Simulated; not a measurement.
# Binding across the interface in twisted Janus MoSSe bilayer, 9.43° (222 atoms), part 2 of 3

How much energy holds the two parts of twisted Janus MoSSe bilayer, 9.43° (222 atoms) together, how does it fall off with distance, and how much does it hang on the functional?

Kohn-Sham DFT, PBE+D3(BJ), PAW (set soft_2, large core), plane waves.

So far. Step 2 (Single point at the start): The r.m.s. force at the start is 0.19 eV/Å. Step 3 (Relaxation): The relaxation converged after 4 steps, 0.714 eV below its start, with a largest force component of 0.037 eV/Å.

## Step 4: Single point at the relaxed geometry

One more single point at the end of the walk gives the fuller output and checks the residual forces.

The input, input.yaml:

```yaml
crystal:
  lattice:
    - [19.5865, 0.0, 0.0]
    - [-9.79325, 16.96241, 0.0]
    - [0.0, 0.0, 21.66]
  atoms:
    - { symbol: Mo, position: [0.1173, 0.82976, 0.35324] }
    - { symbol: S, position: [0.12603, 0.74002, 0.42413] }
    - { symbol: Se, position: [0.12773, 0.74002, 0.27466] }
    - { symbol: Mo, position: [0.1977, 0.01866, 0.35429] }
    - { symbol: S, position: [0.20616, 0.92861, 0.42488] }
    - { symbol: Se, position: [0.20834, 0.92946, 0.27539] }
    [... 210 atom lines left out ...]
    - { symbol: Mo, position: [0.6269, 0.44047, 0.65478] }
    - { symbol: S, position: [0.61734, 0.34016, 0.72451] }
    - { symbol: Se, position: [0.61818, 0.34224, 0.57512] }
    - { symbol: Mo, position: [0.60053, 0.14309, 0.65235] }
    - { symbol: S, position: [0.59187, 0.04419, 0.72287] }
    - { symbol: Se, position: [0.59217, 0.04439, 0.57326] }
kpoints:
  mp_grid: { grid: [3, 3, 1] }
hamiltonian:
  xc: pbe
  dispersion: d3bj
  pseudopotentials: { kind: paw, core: large }
scf:
  occupations: { method: gaussian, width: 0.025 }
output:
  forces: true
  populations: true
  dos:
    method: { smearing: { sigma: 0.1 } }
    de: 0.1
    projected: { site_lists: { Mo: [Mo], S: [S], Se: [Se] } }
  eigenvalues: true
  write_density: true
  write_potential: true
  volumetric_format: npy
```

The run is started by

```sh
$ dft run input.yaml --threads 6 --pin off --max-ram 102400MiB --backend cuda --events-out ev --progress --plain --runs-dir out
```

Numbers of over 12 decimals in the logs are rounded to 6 here.

The log of the run:

```text
[...]
GPU FFT provider: cuFFT
GPU libraries: cuBLAS 13.8.2, cuFFT 12.4.0, cuSOLVER 12.3.4
Crystal: 222 atoms, lattice volume = 7196.194 Å³
Basis set: ecut = 420 eV, 140701 PW (Γ), exchange–correlation on 270×270×300 points (8 copies of the dense FFT grid, shifted against one another)
Bands: 1184, of which v1, the nominal top of the filled ones, is band 962 counted from 1 (961 counted from 0)
Symmetry: 1 space group operations
[...]
k-points: 5 of 9 (time reversal used)
[...]
GPU buffer pool allocated for 2733750 grid points (all kernels)
[...]
SCF iter   1: F=—  HF=-624632.775067 eV  |F-HF|=—  |Δ(HF+E_count)|=         —  Δρ=6.05e-2  dr2=4.00e2  ethr=3.10e-3  ⟨swp⟩=8.4  Hψ=29915  notcnv=0
[...]
SCF iter  17: F=-624541.213174 eV  HF=-624541.213174 eV  |F-HF|=7.01e-8  |Δ(HF+E_count)|=   3.73e-8  Δρ=7.42e-7  dr2=9.57e-8  ethr=5.20e-12  ⟨swp⟩=22.4  Hψ=61447  notcnv=0
SCF 1 converged in 17 iterations: F = -624541.213174 eV  dr2 = 9.57e-8
[...]
WARN: The output density's exchange-correlation potential varies sharply where the density is thin. Do not read a vacuum level from v_tot or v_xc, or from such a field of the output density. On a cell that repeats whose density bears no net charge and no dipole along the vacuum's axis use v_es (v_loc + v_h of the components); [...]
SCF converged after 17 iterations
Free energy (F): -624541.213174 eV
[...]
Internal energy: -624541.213174 eV  (E = F + TS)
E sigma→0 (E₀):  -624541.213174 eV
Fermi energy:    4.539203 eV
[...]
--- Forces (eV/Å), atoms counted from 1 ---
  atom   1  Mo    -0.02790759     0.02155583     0.00141116
  atom   2  S     -0.00169613     0.01231549    -0.02395800
  atom   3  Se    -0.00542068    -0.00259128     0.01014394
  atom   4  Mo    -0.00431522     0.00052035     0.01636026
  atom   5  S     -0.02067637    -0.00481476    -0.01148901
  atom   6  Se     0.00543782    -0.00017931     0.00687566
  atom   7  Mo    -0.00905787     0.00585551     0.01414912
  atom   8  S      0.00695318     0.01272119     0.02119866
  atom   9  Se    -0.01246481     0.00536512    -0.00204142
  atom  10  Mo    -0.01454387    -0.00722008     0.01978355
  atom  11  S     -0.01117588    -0.00079048    -0.00279457
  atom  12  Se    -0.00846368     0.00895884     0.00472487
  atom  13  Mo    -0.01166135     0.00168465     0.01029568
  atom  14  S     -0.00708385    -0.00432374    -0.02830114
[...]
atom 221  S      0.00152902    -0.00210766     0.02756171
  atom 222  Se     0.01959808     0.00895562    -0.02609114
  max |Σ_I F_I| component: 6.16e-5 eV/Å
--- Band table (eV; the first three rows and the last of 5) ---
[...]
--- Löwdin populations: 222 sites ---
  site symbol       q [e]
     0     Mo     13.6854
     1      S      6.0717
     2     Se      6.0493
[...]
221     Se      6.0521
  spilling = 0.007502 (of n_electrons = 1924.000000)
```

It took 77 s on 1 × NVIDIA H100 80GB HBM3 with 6 threads of AMD EPYC 7R13 (Zen 3), shared host; peak memory 17 GiB.

The program notes that the exchange-correlation potential is rough where the density is thin.

Numbers from this run:

* free energy: -624541.2132 eV
* free energy per atom: -2813.2487 eV/atom
* SCF cycles: 17
* r.m.s. force component: 0.01218 eV/Å
* longest force: 0.04346 eV/Å
* Fermi energy: 4.539 eV
* gap (highest filled to lowest empty level): 1.026 eV
* spilling of the projection: 0.007502

Löwdin charges by element (they lack the spilled electrons, 0.065 e an atom on average):

| element | coordination | atoms | mean charge (e) | spread | least | most |
| --- | --- | --- | --- | --- | --- | --- |
| Mo | all | 74 | 0.316 | 0.0017 | 0.313 | 0.319 |
| S | all | 74 | -0.073 | 0.0029 | -0.079 | -0.0674 |
| Se | all | 74 | -0.0475 | 0.0022 | -0.0521 | -0.0432 |

By region:

| region | atoms | mean length of the force (eV/Å) |
| --- | --- | --- |
| layer 1 | 111 | 0.019 |
| layer 2 | 111 | 0.019 |

States in the cell by windows of 0.5 eV, zero at the Fermi level; the larger projections on atomic orbitals stand beside the total:

| from (eV) | to (eV) | total | Mo d | Se p | S p |
| --- | --- | --- | --- | --- | --- |
| -10 | -7.5 | 0.0 | 0.0 | 0.0 | 0.0 |
| -7.5 | -7 | 0.4 | 0.1 | 0.2 | 0.1 |
| -7 | -6.5 | 23.1 | 5.1 | 9.2 | 6.4 |
| -6.5 | -6 | 83.0 | 23.6 | 28.1 | 25.4 |
| -6 | -5.5 | 82.7 | 24.3 | 27.3 | 25.8 |
| -5.5 | -5 | 75.0 | 20.6 | 22.4 | 26.0 |
| -5 | -4.5 | 79.0 | 21.3 | 24.0 | 25.5 |
| -4.5 | -4 | 116.9 | 35.0 | 31.9 | 40.3 |
| -4 | -3.5 | 100.5 | 35.6 | 25.6 | 35.5 |
| -3.5 | -3 | 80.6 | 27.2 | 23.0 | 26.9 |
| -3 | -2.5 | 97.3 | 29.9 | 34.4 | 28.4 |
| -2.5 | -2 | 107.7 | 33.2 | 42.1 | 27.3 |
| -2 | -1.5 | 86.4 | 39.9 | 23.1 | 19.5 |
| -1.5 | -1 | 76.9 | 42.7 | 12.1 | 18.9 |
| -1 | -0.5 | 26.2 | 17.2 | 3.0 | 5.0 |
| -0.5 | 0 | 0.4 | 0.2 | 0.0 | 0.1 |
| 0 | 0.5 | 1.5 | 0.9 | 0.3 | 0.2 |
| 0.5 | 1 | 59.7 | 38.4 | 11.5 | 6.2 |

Between -26 and -10 eV lie 296 more states.

The stored curve holds about 1332 of the 1924 electrons; the rest, give or take the few that broadening carries across the Fermi level, lie in deeper levels below its range.

The levels nearest the highest filled one (over half full), pooled over k-points and spins:

| level less the highest filled one (eV) | occupation |
| --- | --- |
| -0.107 | 2 |
| -0.107 | 2 |
| -0.0355 | 2 |
| -0.0355 | 2 |
| -0.0355 | 2 |
| 0 | 2 |
| 1.03 | 0 |
| 1.07 | 0 |
| 1.07 | 0 |
| 1.07 | 0 |
| 1.08 | 0 |
| 1.08 | 0 |

Planar average of the electrostatic potential energy along the normal, with the Fermi level as zero, after a running mean with a triangular window 4 Å wide at its base:

| height (Å) | potential energy (eV) |
| --- | --- |
| 0.0 | 4.74 |
| 0.6 | 4.66 |
| 1.3 | 4.57 |
| 1.9 | 4.49 |
| 2.5 | 4.40 |
| 3.0 | 4.22 |
| 3.8 | 3.20 |
| 4.3 | 0.95 |
| 4.9 | -2.25 |
| 5.5 | -6.06 |
| 6.2 | -10.19 |
| 6.8 | -11.79 |
| 7.4 | -12.58 |
| 7.9 | -11.85 |
| 8.7 | -9.17 |
| 9.2 | -6.22 |
| 9.8 | -2.80 |
| 10.4 | -0.88 |
| 11.1 | -1.63 |
| 11.7 | -4.09 |
| 12.3 | -7.64 |
| 12.9 | -10.28 |
| 13.6 | -11.82 |
| 14.2 | -11.88 |
| 14.7 | -10.29 |
| 15.3 | -7.86 |
| 16.0 | -3.64 |
| 16.6 | -0.10 |
| 17.2 | 2.49 |
| 17.8 | 4.17 |
| 18.5 | 5.00 |
| 19.1 | 5.05 |
| 19.6 | 5.00 |
| 20.2 | 4.93 |
| 20.9 | 4.83 |
| 21.5 | 4.76 |

Electrostatic potential energy in the ca plane at fractional y = 0.009, with atoms of Mo and S and Se within 0.2 Å of it. With pseudopotentials it is smooth inside the atoms' cores, unlike the true potential.

Values in eV, 13 rows by 16 columns, each cell a mean:
```
  9   9   9   9   8   6  -2 -19   1   7   9   7   2 -36 -31   5
  9   9   9   9   7   0  -8 -27  -5   4   8 -16 -33  -2  -6 -23
  9   9   9   9   5 -28 -13  -1 -12 -10   8   2  -4   4   3  -2
  9   9   9   9   8   3   3   1   4   6   8   7   4  -7  -4   6
  9   9   9   9   7  -1  -2 -15  -2   3   8   6   1 -22 -16   4
  9   9   9   9   7   2   1  -3   2   5   8  -7 -21   0  -2 -14
  9   9   9   9   7   1  -4 -29  -4   4   8   6   4  -3   0   5
  9   9   9   9   6 -19 -10  -2  -8  -6   8   0  -9  -5  -4  -6
  9   9   9   9   7  -8  -3   1  -2  -1   8   6   4   1   2   5
  9   9   9   9   8   6   3  -5   4   7   8   6   1 -21 -16   4
  9   9   9   9   8   4 -11 -42  -8   7   8  -3 -15  -8  -8 -11
  9   9   9   9   3 -38 -19   1 -20 -17   7  -6 -19   2   0 -12
  9   9   9   9   7  -1   3   5   2   4   8   7   6   2   3   7
```
Columns run along c (16.0 Å, from fractional 0.02 to 0.76 of the cell; values clipped at the 3rd and 97th percentile), rows up along a (19.6 Å). Atoms in or near the plane, at fractional coordinates: Mo at (0.35, 0.20), S at (0.42, 0.10), Se at (0.27, 0.10), Mo at (0.65, 0.95), S at (0.72, 0.86), Se at (0.57, 0.86).

Valence density in the ca plane at fractional y = 0.009, with atoms of Mo and S and Se within 0.2 Å of it. It is the smooth field of the valence electrons, not physical close to the nuclei.

Ten steps, logarithmic in the rise over the least value, from '0' (0.0 e/Å³) to '9' (5.4 e/Å³), each cell a mean:
```
2333344433322101011234589986422110000000000000
2334789864332101122344589985433210000000000000
2334789864332111245555544456666531000000000000
5555444455655322356545543356656642000000000000
5555544456665421123444433334444321000000000000
4444445444443211112222233332222100000000000000
3333333333332111123344456644433210000000000000
4554444445554311122334589975433210000000000000
4444567655443211123344467764433210000000000000
2333456643322111245555443345665421000000000000
4444433344443211245555544455665421000000000000
4555567655554311122334456644433210000000000000
2334578864332111123444334434443210000000000000
4554445545554311235555444445555421000000000000
5555543456666421124444456655544311000000000000
5555444445554321112333334433332110000000000000
2233333332221111123444433444443211000000000000
2333333333322111123444568875443210000000000000
2334689864332100112334578975432110000000000000
2344799974322111235555545555655431000000000000
5555556556655322346555543456666642000000000000
5356533466566531234454433344554321000000000000
5554433345554311112222223322221100000000000000
2222233322221100112233345543322110000000000000
```
Columns run along c (16.0 Å, from fractional 0.26 to 1.00 of the cell), rows up along a (19.6 Å). Atoms in or near the plane, at fractional coordinates: Mo at (0.35, 0.20), S at (0.42, 0.10), Se at (0.27, 0.10), Mo at (0.65, 0.95), S at (0.72, 0.86), Se at (0.57, 0.86).

Between filled and empty levels lie 1.03 eV (on the run's k-points); a semilocal functional tends to put such gaps too low. Mean Löwdin charges: Mo +0.32, S -0.07, Se -0.05 e (they miss 0.75 % of the electrons, so they add up to more than the cell's charge). Charges this small depend on the projection, at times even in sign. The largest share in the top eV of filled states is Mo d (59 % of the projected weight), and in the lowest eV of empty states Mo d (67 % of the projected weight). The potential slopes across the vacuum by 0.13 eV/Å: the slab bears a dipole, and with periodic images along the normal there is no flat vacuum level to read.

## Step 5: The lower part alone

The lower part (layer 1) is solved alone, atoms held, in the same cell.

The input, input.yaml:

```yaml
crystal:
  lattice:
    - [19.5865, 0.0, 0.0]
    - [-9.79325, 16.96241, 0.0]
    - [0.0, 0.0, 21.66]
  atoms:
    - { symbol: Mo, position: [0.1173, 0.82976, 0.35324] }
    - { symbol: S, position: [0.12603, 0.74002, 0.42413] }
    - { symbol: Se, position: [0.12773, 0.74002, 0.27466] }
    - { symbol: Mo, position: [0.1977, 0.01866, 0.35429] }
    - { symbol: S, position: [0.20616, 0.92861, 0.42488] }
    - { symbol: Se, position: [0.20834, 0.92946, 0.27539] }
    [... 99 atom lines left out ...]
    - { symbol: Mo, position: [0.98156, 0.18037, 0.35518] }
    - { symbol: S, position: [0.98958, 0.0894, 0.42503] }
    - { symbol: Se, position: [0.99038, 0.09097, 0.2755] }
    - { symbol: Mo, position: [0.06355, 0.36991, 0.3553] }
    - { symbol: S, position: [0.07182, 0.27944, 0.42602] }
    - { symbol: Se, position: [0.07206, 0.27963, 0.27648] }
kpoints:
  mp_grid: { grid: [3, 3, 1] }
hamiltonian:
  xc: pbe
  dispersion: d3bj
  pseudopotentials: { kind: paw, core: large }
scf:
  occupations: { method: gaussian, width: 0.025 }
output:
  forces: true
  eigenvalues: true
  write_density: true
  write_potential: true
  volumetric_format: npy
```

The log of the run:

```text
[...]
GPU FFT provider: cuFFT
GPU libraries: cuBLAS 13.8.2, cuFFT 12.4.0, cuSOLVER 12.3.4
Crystal: 111 atoms, lattice volume = 7196.194 Å³
Basis set: ecut = 420 eV, 140701 PW (Γ), exchange–correlation on 270×270×300 points (8 copies of the dense FFT grid, shifted against one another)
Bands: 592, of which v1, the nominal top of the filled ones, is band 481 counted from 1 (480 counted from 0)
Symmetry: 1 space group operations
[...]
k-points: 5 of 9 (time reversal used)
[...]
GPU buffer pool allocated for 2733750 grid points (all kernels)
[...]
GPU projectors: by the tables: the GPU's memory has no room for the FFT box's points about the atoms
[...]
SCF iter   1: F=—  HF=-312312.070467 eV  |F-HF|=—  |Δ(HF+E_count)|=         —  Δρ=4.28e-2  dr2=2.02e2  ethr=3.10e-3  ⟨swp⟩=8.2  Hψ=18672  notcnv=0  defer=3
[...]
SCF iter  15: F=—  HF=-312265.890313 eV  |F-HF|=—  |Δ(HF+E_count)|=   1.90e-8  Δρ=1.06e-6  dr2=1.41e-7  ethr=1.49e-10  ⟨swp⟩=2.4  Hψ=3582  notcnv=0  defer=467
SCF iter  16: F=-312265.890313 eV  HF=-312265.890313 eV  |F-HF|=3.84e-8  |Δ(HF+E_count)|=   3.43e-8  Δρ=6.68e-7  dr2=7.27e-8  ethr=1.04e-11  ⟨swp⟩=23.0  Hψ=29572  notcnv=0
SCF 1 converged in 16 iterations: F = -312265.890313 eV  dr2 = 7.27e-8
[...]
SCF converged after 16 iterations
Free energy (F): -312265.890313 eV
[...]
Internal energy: -312265.890313 eV  (E = F + TS)
E sigma→0 (E₀):  -312265.890313 eV
Fermi energy:    -0.156608 eV
[...]
Σ components = -312265.890313   (vs F -312265.890313, Δ=0.00e0)
--- Forces (eV/Å), atoms counted from 1 ---
  atom   1  Mo    -0.02331436     0.01059877    -0.04616043
  atom   2  S     -0.00457495    -0.06430854     0.07087926
  atom   3  Se    -0.00293102    -0.00075223     0.00857727
  atom   4  Mo     0.00613640    -0.00906055    -0.03176357
[...]
atom 111  Se    -0.00091520    -0.00940921    -0.02447754
  max |Σ_I F_I| component: 3.59e-5 eV/Å
--- Band table (eV; the first three rows and the last of 5) ---
[...]
```

It took 29 s on 1 × NVIDIA H100 80GB HBM3 with 6 threads; peak memory 2.9 GiB.

## Step 6: The upper part alone

The upper part (layer 2) is solved alone in the same way.

input.yaml, the sections that differ from step 5:

```yaml
crystal:
  lattice:
    - [19.5865, 0.0, 0.0]
    - [-9.79325, 16.96241, 0.0]
    - [0.0, 0.0, 21.66]
  atoms:
    - { symbol: Mo, position: [0.76408, 0.92803, 0.6542] }
    - { symbol: S, position: [0.75431, 0.82933, 0.726] }
    - { symbol: Se, position: [0.75583, 0.82855, 0.57661] }
    - { symbol: Mo, position: [0.7359, 0.63003, 0.65643] }
    - { symbol: S, position: [0.72558, 0.52966, 0.7266] }
    - { symbol: Se, position: [0.72669, 0.53154, 0.57719] }
    [... 99 atom lines left out ...]
    - { symbol: Mo, position: [0.6269, 0.44047, 0.65478] }
    - { symbol: S, position: [0.61734, 0.34016, 0.72451] }
    - { symbol: Se, position: [0.61818, 0.34224, 0.57512] }
    - { symbol: Mo, position: [0.60053, 0.14309, 0.65235] }
    - { symbol: S, position: [0.59187, 0.04419, 0.72287] }
    - { symbol: Se, position: [0.59217, 0.04439, 0.57326] }
# kpoints, hamiltonian, scf, output: as in step 5
```

The log of the run:

```text
[...]
GPU FFT provider: cuFFT
GPU libraries: cuBLAS 13.8.2, cuFFT 12.4.0, cuSOLVER 12.3.4
Crystal: 111 atoms, lattice volume = 7196.194 Å³
Basis set: ecut = 420 eV, 140701 PW (Γ), exchange–correlation on 270×270×300 points (8 copies of the dense FFT grid, shifted against one another)
Bands: 592, of which v1, the nominal top of the filled ones, is band 481 counted from 1 (480 counted from 0)
Symmetry: 1 space group operations
[...]
k-points: 5 of 9 (time reversal used)
[...]
GPU buffer pool allocated for 2733750 grid points (all kernels)
[...]
SCF iter   1: F=—  HF=-312312.096143 eV  |F-HF|=—  |Δ(HF+E_count)|=         —  Δρ=4.28e-2  dr2=2.02e2  ethr=3.10e-3  ⟨swp⟩=8.4  Hψ=15268  notcnv=0  defer=3
[...]
SCF iter  15: F=—  HF=-312265.889103 eV  |F-HF|=—  |Δ(HF+E_count)|=   2.42e-8  Δρ=1.12e-6  dr2=1.94e-7  ethr=1.41e-10  ⟨swp⟩=2.4  Hψ=3690  notcnv=0  defer=467
SCF iter  16: F=-312265.889103 eV  HF=-312265.889103 eV  |F-HF|=3.23e-8  |Δ(HF+E_count)|=   4.53e-8  Δρ=6.36e-7  dr2=6.72e-8  ethr=1.04e-11  ⟨swp⟩=24.2  Hψ=30224  notcnv=0
SCF 1 converged in 16 iterations: F = -312265.889103 eV  dr2 = 6.72e-8
[...]
SCF converged after 16 iterations
Free energy (F): -312265.889103 eV
[...]
Internal energy: -312265.889103 eV  (E = F + TS)
E sigma→0 (E₀):  -312265.889103 eV
Fermi energy:    -0.153675 eV
[...]
Σ components = -312265.889103   (vs F -312265.889103, Δ=0.00e0)
--- Forces (eV/Å), atoms counted from 1 ---
  atom   1  Mo     0.00407869    -0.00987590     0.00827355
  atom   2  S      0.00399352    -0.00020122    -0.00713005
  atom   3  Se    -0.03623257    -0.05193308    -0.06108209
  atom   4  Mo    -0.01885056    -0.00091363    -0.00162525
[...]
atom 111  Se     0.02455490    -0.00484355     0.01874845
  max |Σ_I F_I| component: 1.49e-4 eV/Å
--- Band table (eV; the first three rows and the last of 5) ---
[...]
```

Run time: 29 s. Hardware: 1 × NVIDIA H100 80GB HBM3 with 6 threads; peak memory 2.9 GiB; 70 s of CPU time.

The whole (-624541.213 eV) less the lower (-312265.890 eV) and the upper part (-312265.889 eV) leaves -9.434 eV.

## Step 7: Upper part moved by +0.3 Å

Moving the upper part rigidly maps the well in which it sits.

The input, input.yaml:

```yaml
crystal:
  lattice:
    - [19.5865, 0.0, 0.0]
    - [-9.79325, 16.96241, 0.0]
    - [0.0, 0.0, 21.66]
  atoms:
    - { symbol: Mo, position: [0.1173, 0.82976, 0.35324] }
    - { symbol: S, position: [0.12603, 0.74002, 0.42413] }
    - { symbol: Se, position: [0.12773, 0.74002, 0.27466] }
    - { symbol: Mo, position: [0.1977, 0.01866, 0.35429] }
    - { symbol: S, position: [0.20616, 0.92861, 0.42488] }
    - { symbol: Se, position: [0.20834, 0.92946, 0.27539] }
    [... 210 atom lines left out ...]
    - { symbol: Mo, position: [0.6269, 0.44047, 0.66863] }
    - { symbol: S, position: [0.61734, 0.34016, 0.73836] }
    - { symbol: Se, position: [0.61818, 0.34224, 0.58897] }
    - { symbol: Mo, position: [0.60053, 0.14309, 0.6662] }
    - { symbol: S, position: [0.59187, 0.04419, 0.73672] }
    - { symbol: Se, position: [0.59217, 0.04439, 0.58711] }
kpoints:
  mp_grid: { grid: [3, 3, 1] }
hamiltonian:
  xc: pbe
  dispersion: d3bj
  pseudopotentials: { kind: paw, core: large }
scf:
  occupations: { method: gaussian, width: 0.025 }
output:
  forces: true
  eigenvalues: true
```

The log of the run:

```text
[...]
GPU FFT provider: cuFFT
GPU libraries: cuBLAS 13.8.2, cuFFT 12.4.0, cuSOLVER 12.3.4
Crystal: 222 atoms, lattice volume = 7196.194 Å³
Basis set: ecut = 420 eV, 140701 PW (Γ), exchange–correlation on 270×270×300 points (8 copies of the dense FFT grid, shifted against one another)
Bands: 1184, of which v1, the nominal top of the filled ones, is band 962 counted from 1 (961 counted from 0)
Symmetry: 1 space group operations
[...]
k-points: 5 of 9 (time reversal used)
[...]
GPU buffer pool allocated for 2733750 grid points (all kernels)
[...]
SCF iter   1: F=—  HF=-624632.441389 eV  |F-HF|=—  |Δ(HF+E_count)|=         —  Δρ=6.06e-2  dr2=4.01e2  ethr=3.10e-3  ⟨swp⟩=8.4  Hψ=29926  notcnv=0  defer=2
[...]
SCF iter   5: F=—  HF=-624540.575712 eV  |F-HF|=—  |Δ(HF+E_count)|=   5.33e-1  Δρ=1.63e-3  dr2=3.39e-1  ethr=2.70e-4  ⟨swp⟩=3.2  Hψ=7766  notcnv=0  defer=680
[...]
SCF iter  17: F=—  HF=-624540.608783 eV  |F-HF|=—  |Δ(HF+E_count)|=   4.68e-8  Δρ=8.07e-7  dr2=1.52e-7  ethr=5.20e-12  ⟨swp⟩=15.2  Hψ=26908  notcnv=0
SCF iter  18: F=-624540.608783 eV  HF=-624540.608783 eV  |F-HF|=6.98e-10  |Δ(HF+E_count)|=  9.31e-10  Δρ=2.20e-7  dr2=7.50e-9  ethr=5.20e-12  ⟨swp⟩=2.2  Hψ=15903  notcnv=0
SCF 1 converged in 18 iterations: F = -624540.608783 eV  dr2 = 7.50e-9
[...]
SCF converged after 18 iterations
Free energy (F): -624540.608783 eV
[...]
Internal energy: -624540.608783 eV  (E = F + TS)
E sigma→0 (E₀):  -624540.608783 eV
Fermi energy:    4.493396 eV
[...]
Σ components = -624540.608783   (vs F -624540.608783, Δ=0.00e0)
--- Forces (eV/Å), atoms counted from 1 ---
  atom   1  Mo    -0.02543548     0.01560350     0.00166623
  atom   2  S     -0.00249654    -0.03494983     0.08553109
  atom   3  Se    -0.00365632    -0.00147256     0.01149580
  atom   4  Mo     0.00184750    -0.00410354     0.01781924
[...]
atom 222  Se     0.02235219     0.00096149    -0.06924785
  max |Σ_I F_I| component: 2.21e-5 eV/Å
--- Band table (eV; the first three rows and the last of 5) ---
[...]
```

Elapsed: 55 s, on 1 × NVIDIA H100 80GB HBM3 with 6 threads; peak memory 2.5 GiB; 60 s of CPU time.

Upper part moved by +0.3 Å: the energy stands 0.604 eV above that of the reference.

(Continued in part 3 of 3.)

[Logs are printed without paths, hosts, clocks, repeated set-up lines and the standing remarks that a program may print on its own settings, such as how far it seeks lower states.]

[Hosts, paths, dates, database ids (printed as entryN), source tags and the programs' standing remarks are cut or masked in the printed files.]
